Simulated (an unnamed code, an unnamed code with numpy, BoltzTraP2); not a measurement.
Entries from a set of simulations; values are calculated unless marked as measured.

```
! title: CuAgBr2 (invented, CuAu-ordered zincblende type): polar coupling, polarons and model mobilities
! method: DFT LDA, scalar-relativistic, plane waves, PAW
! program: the unnamed code and the unnamed code with numpy post-processing
! settings of one run: cutoff 420 eV, 10×10×6 k-mesh, fixed occupations
! cost: 3 runs, 9.3 min in all on 2 threads of Arm Neoverse V2, shared host (the runs of this entry)
! notes: The structure was built from a prototype and need not be the compound’s stable phase. The continuum model cannot tell whether a carrier traps itself on a few atoms, as holes do in many halides and oxides. Two models stand side by side: the polaron model dresses the carrier and counts polar modes alone, while the relaxation-time model keeps the bare mass and adds acoustic and impurity scattering, so their mobilities need not agree. Hellwarth’s formula also reads low where kT is well under the phonon energy, by about 3kT/2ħω. These are closed-form models on parabolic, isotropic bands, good for trends. [rest of the remark cut]
! electron polaron: α = 0.252, binding 5 meV, Hellwarth mobility (polar modes) 1690 cm²/Vs at 300 K
! hole polaron: α = 0.954, binding 19.1 meV, Hellwarth mobility (polar modes) 32.2 cm²/Vs at 300 K
! electron mobility, model, 300 K, 1e17 cm⁻³: 1460 cm²/Vs
! hole mobility, model, 300 K, 1e17 cm⁻³: 30.3 cm²/Vs
! electron hydrogenic level: 14.5 meV, effective-mass donor or acceptor, conductivity mass and static constant
! electron bohr radius: 54.1 Å
! Fröhlich estimate of the gap shift: -23.8 meV, zero-point, weak-coupling estimate
CELL_PARAMETERS angstrom
3.97453 0.00000 0.00000
0.00000 3.97453 0.00000
0.00000 0.00000 6.03522
ATOMIC_POSITIONS crystal
Cu 0.00000 0.00000 0.00000
Ag 0.50000 0.50000 0.50000
Br 0.00000 0.50000 0.21898
Br 0.50000 0.00000 0.78102
```

[Launcher and loader lines and one remark on files are left out of these logs.]

[Logs are printed without paths, hosts, clocks, repeated set-up lines and the standing remarks that a program may print on its own settings, such as how far it seeks lower states.]

[Hosts, paths, dates, database ids (printed as entryN), source tags and the programs' standing remarks are cut or masked in the printed files.]
